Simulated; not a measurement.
# TiSi (model cell, started as rocksalt type): heat capacity C_V against temperature, fitted and tested on a withheld row

System: TiSi (model cell, started as rocksalt type), 1 Ti and 1 Si in the cell, space group Fm-3m. Cell as run: a = 3.562, b = 3.562, c = 3.562 Å, angles 60.0, 60.0, 60.0°, 2 atoms. From the study “TiSi (model cell, started as rocksalt type): from the cell to its phonons”.

Method: DFT PBEsol, scalar-relativistic, plane waves, PAW. Settings shared by all rows: cutoff 420 eV, 12×12×12 k-mesh, 4×4×4 q-mesh, Methfessel-Paxton occupations, smearing width 0.15 eV. The starting cell was built on a prototype and not taken from a measurement, so the phase need not exist. These are harmonic frequencies at zero temperature: anharmonic shifts, linewidths and thermal expansion are left out.

Harmonic thermodynamic functions per atom, from the density of states. Interpolated from a 4×4×4 q mesh.

Results; the value marked ? is withheld:

```
temperature (K)  heat capacity C_V (J/mol-atom/K)
              0                              0.00
             50                              2.70
            100                              9.14
            200                             17.92
            300                             21.33
            400                                 ?
            500                             23.53
            600                             23.95
            700                             24.21
            800                             24.38
            900                             24.49
           1000                             24.58
```

**Question.** Fit the rows given and predict the heat capacity C_V at temperature = 400 K.

**Law.** At high temperature the harmonic heat capacity approaches 3R as C_V = 3R (1 − Θ²/20T² + b/T⁴), a parabola in 1/T², with Θ the second-moment Debye temperature. Only rows above 0.85 × 3R are used. In symbols, C_V = c0 + c1 w + c2 w², w = 10⁴/T², with heat capacity C_V in J/mol-atom/K.

**Fit.** Least squares on 7 rows gives c0 = 24.9442, c1 = -36.8917 and c2 = 39.2682.

```
temperature (K)         w  computed     fit  computed − fit
            300   0.11111     21.33  21.330           0.000
            500      0.04     23.53  23.531          -0.001
            600  0.027778     23.95  23.950           0.000
            700  0.020408     24.21  24.208           0.002
            800  0.015625     24.38  24.377           0.003
            900  0.012346     24.49  24.495          -0.005
           1000      0.01     24.58  24.579           0.001
```

The intercept, 24.94, stands against 3R = 24.94 J/(mol K). From the linear term, Θ = √(−20 × 10⁴ c1 / c0) = 544 K.

**Prediction.** At temperature = 400 K, w = 0.0625, so the law predicts 22.792 J/mol-atom/K. The computed value is 22.80 J/mol-atom/K, 0.008 above the prediction (under 0.1 % of it). The row lies between fitted rows, so this is an interpolation. The miss is 3.5 times the rms residual of the fit, 0.002.

Cost of the run (DFPT phonons, PBEsol, TiSi, 2 atoms, k-mesh 12×12×12, cutoff 420 eV, q-mesh 4×4×4): 97 s of wall time on 4 threads of Arm Neoverse V2, shared host.

[Logs are printed without paths, hosts, clocks, repeated set-up lines and the standing remarks that a program may print on its own settings, such as how far it seeks lower states.]

[Hosts, paths, dates, database ids (printed as entryN), source tags and the programs' standing remarks are cut or masked in the printed files.]
